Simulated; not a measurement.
The compound is NiS2 (1T sheet).

The cell holds 3 atoms: 1 Ni and 2 S. Its edges and angles: a = 3.348 Å, b = 3.348 Å, c = 29.452 Å, α = 90.0°, β = 90.0°, γ = 120.0°. Vacuum lies along c.

```
Ni S
1.0
    -2.36734    0.00000   -2.36734
     0.00000    2.36734    2.36734
    17.00431   17.00431  -17.00431
Ni S
1 2
Direct
  0.00000 0.00000 0.31960
  0.33333 0.66667 0.35934
  0.66667 0.33333 0.27987
```

The structure was relaxed with PBE. The structure was generated from a model, not taken from a measurement. The runs that relaxed it are not among those shown. The program's search for lower electronic states was switched off, so nothing shows that the state found is the lowest. PAW set soft_2, made with PBE.

A constrained-RPA run (non-magnetic PBE; Ni d + anion p, bands v9 to c2, 6×6×1 mesh, medium accuracy) builds 11 functions on bands 8.1 eV wide, with 18.0 electrons in the window. The bare on-site interaction is 25.7 eV and the bare J 0.89 eV.

**Question.** Estimate U, U′ and J.

On the Ni d shell, U = 9.62 eV (37 % of the bare value), U′ = 8.15 eV, J = 0.74 eV.

The parent state is non-magnetic and the interaction static (zero frequency); U depends on the window and the orbitals, so it belongs to this model alone. A window that holds the anion p bands defines a model with explicit ligands; its U belongs to that model and is not the U of DFT+U.

Cost of the run (SCF and constrained RPA, PBE, NiS2, 3 atoms, k-mesh 12×12×1, cutoff 420 eV, screening k-mesh 6×6×1): 3.8 min of wall time on 8 threads of Arm Neoverse V2, shared host.

[Paths, hosts, dates, memory and timing lines, banners, echoed tables and standing remarks are left out of the program output.]

[Logs are printed without paths, hosts, clocks, repeated set-up lines and the standing remarks that a program may print on its own settings, such as how far it seeks lower states.]

[Runs of the session that timed out or met a known fault of the program may be left out.]

[Hosts, paths, dates, database ids (printed as entryN), source tags and the programs' standing remarks are cut or masked in the printed files.]
